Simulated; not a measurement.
# PtS2 (model cell, started as rutile): phonon inputs changed

Which inputs matter for the phonons of PtS2 (model cell, started as rutile), and which break the run?

Calculated with an electronic-structure code; DFT PBE, scalar-relativistic, plane waves, PAW.

Most raw output is cut from this account.

The structure was built from a prototype and need not be the compound's stable phase.

## 1. The structure

It takes space group P4_2/mnm (No. 136, tetragonal). Conventional cell: a = 5.451 Å, b = 5.451 Å, c = 3.821 Å, α = 90.00°, β = 90.00°, γ = 90.00°. Pt has 6 S at 2.39 to 2.41 Å nearest. Nearest to S lie 3 Pt at 2.39 to 2.41 Å. Farther neighbours and most contacts between anions are not listed.

## 2. Linear response at the zone centre

The cell comes from relaxations at this level that are not shown. The zone centre comes first: it holds the modes that light can see, as far as symmetry allows. No field response is asked, since the mesh shows no gap.

File input.yaml:

```yaml
crystal:
  lattice:
    - [5.4509941254, 0.0, 0.0]
    - [0.0, 5.4509941254, 0.0]
    - [0.0, 0.0, 3.8209341452]
  atoms:
    - { symbol: Pt, position: [0.0, 0.0, 0.0] }
    - { symbol: Pt, position: [0.5, 0.5, 0.5] }
    - { symbol: S, position: [0.309970807, 0.309970807, 0.0] }
    - { symbol: S, position: [0.690029193, 0.690029193, 0.0] }
    - { symbol: S, position: [0.809970807, 0.190029193, 0.5] }
    - { symbol: S, position: [0.190029193, 0.809970807, 0.5] }
kpoints:
  mp_grid: { grid: [6, 6, 8] }
hamiltonian:
  xc: pbe
scf:
  occupations: { method: methfessel_paxton, width: 0.15 }
output:
  eigenvalues: true
phonons:
  method: dfpt
```

On the command line:

```
$ dft run input.yaml --threads 8 --pin off --max-ram 14336MiB --backend cpu --events-out ev --progress --plain --runs-dir out
```

Elapsed: 24 s, on 8 threads of Arm Neoverse V2, shared host; peak memory 1.6 GiB; 2.9 min of CPU time.

Numbers from this step:

```
volume per atom                                         : 18.92 Å³
gap on the k-mesh                                       : 0 eV
sum-rule residual before enforcement                    : 1.78e-5 eV/Å²
point group                                             : 4/mmm
highest optical mode at the zone centre (no LO-TO term) : 394.9 cm⁻¹
lowest optical zone-centre mode                         : -158.7 cm⁻¹
```

Patterns of degenerate modes are one choice out of their space. Modes at Γ, with each element's share of the kinetic energy (negative means imaginary):

```csv
mode,frequency (cm⁻¹),symmetry,Pt %,S %
1,-158.7,B1g,0,100
2,-154.1,A2g,0,100
3,-151.4,Eu,18,82
4,-151.4,Eu,18,82
5,0.0,acoustic,75,25
6,0.0,acoustic,75,25
7,0.0,acoustic,75,25
8,92.8,B1u,92,8
9,114.1,Eu,96,4
10,114.1,Eu,96,4
11,280.3,Eg,0,100
12,280.3,Eg,0,100
13,323.5,A2u,25,75
14,333.3,Eu,11,89
15,333.3,Eu,11,89
16,338.4,A1g,0,100
17,355.6,B1u,8,92
18,394.9,B2g,0,100
```

Displacements in mode 1 (-158.7 cm⁻¹), the largest set to 1:
```
Pt1  0.00  0.00  0.00
Pt2  0.00  0.00  0.00
S3   1.00 -1.00  0.00
S4  -1.00  1.00  0.00
S5   1.00  1.00  0.00
S6  -1.00 -1.00  0.00
```

Displacements in mode 4 (-151.4 cm⁻¹), the largest set to 1:
```
Pt1  0.00 -0.17  0.00
Pt2  0.22 -0.28  0.00
S3  -0.98  1.00  0.00
S4  -0.98  1.00  0.00
S5   0.30  0.35  0.00
S6   0.30  0.35  0.00
```

Before it was imposed, the acoustic sum rule was missed by 1.8e-5 eV/Å². Small misses are needed for a sound result but don't prove that mesh and cutoff are converged. The lowest optical mode is imaginary, 158.7i cm⁻¹, so the energy falls along it.

## 3. The dispersion

The mesh has a single point along some directions, so zone-edge points there are not solved. Linear response on a 1×1×2 q mesh gives force constants as far as a supercell of that size would.

Edit input.yaml of step 2 so:

```diff
@@ -22 +22,9 @@
   method: dfpt
+  qmesh: [1, 1, 2]
+  temperatures: { t_max: 1000, t_step: 50 }
+  qpath:
+    path:
+      - [[0.0, 0.0, 0.0], [0.0, 0.5, 0.0], [0.5, 0.5, 0.0], [0.0, 0.0, 0.0], [0.0, 0.0, 0.5], [0.0, 0.5, 0.5], [0.5, 0.5, 0.5], [0.0, 0.0, 0.5]]
+      - [[0.0, 0.5, 0.0], [0.0, 0.5, 0.5]]
+      - [[0.5, 0.5, 0.0], [0.5, 0.5, 0.5]]
+    npoints: 10
```

Wall time 38 s (8 threads); peak memory 1.4 GiB.

This step gave:

| Item | Value |
| --- | --- |
| sum-rule residual before enforcement | 2.04e-5 eV/Å² |
| lowest mode on the q mesh (acoustic modes at Γ apart) | -158.7 cm⁻¹ |
| highest frequency at a solved wavevector (no LO-TO term at Γ) | 394.9 cm⁻¹ |

Frequencies (cm⁻¹) solved at each irreducible wavevector; negative means imaginary. Frequencies by wavevector, by row:

```csv
q in reciprocal lattice units,star,mode 1,mode 2,mode 3,mode 4,mode 16,mode 17,mode 18
0 0 0,1,-158.7,-154.1,-151.4,-151.4,338.4,355.6,394.9
0 0 -0.5,1,-139.8,-139.8,-134.2,-134.2,313.9,381.6,381.6
```

Symmetry leaves 2 wavevectors to solve. The lowest mode among them, the acoustic zeros apart, lies at Γ and is imaginary, 158.7i cm⁻¹, so the energy falls along it.

## 4. Test: fixed occupations

The change under test: fixed occupations. Fixed occupations suit insulators. Against the base run the input also has a cap on SCF iterations.

Edit input.yaml of step 3 so:

```diff
@@ -17,3 +17,4 @@
 scf:
-  occupations: { method: methfessel_paxton, width: 0.15 }
+  occupations: { method: fixed }
+  max_iter: 60
 output:
```

The job ended after 20 s (8 threads; peak memory 1.2 GiB).

The run ended with an error after its SCF cycle had converged; no result of it is taken.

The fault put into the input: fixed occupations on a metal.

## 5. What came out

| Item | Value |
| --- | --- |
| highest optical mode at the zone centre (no LO-TO term), base | 395 cm⁻¹ |
| lowest optical zone-centre mode, base | -159 cm⁻¹ |

What this shows: With fixed occupations the run ended with an error: fixed occupations on a metal. The base run itself has imaginary modes: it ran to its end, but the structure is not a minimum. The q mesh is too sparse to interpolate, so only the solved wavevectors are given. With no gap, or one that is small against the smearing, the frequencies hang on the k mesh and the smearing, most of all near Kohn anomalies. A semilocal functional can close a gap that the real compound would have, so the metallic treatment may be an artefact of the level. Spin-orbit coupling is left out, which can matter for the heavy elements here. The starting cell was built on a prototype and not taken from a measurement, so the phase need not exist. These are harmonic frequencies at zero temperature: anharmonic shifts, linewidths and thermal expansion are left out.

[Logs are printed without paths, hosts, clocks, repeated set-up lines and the standing remarks that a program may print on its own settings, such as how far it seeks lower states.]

[Hosts, paths, dates, database ids (printed as entryN), source tags and the programs' standing remarks are cut or masked in the printed files.]
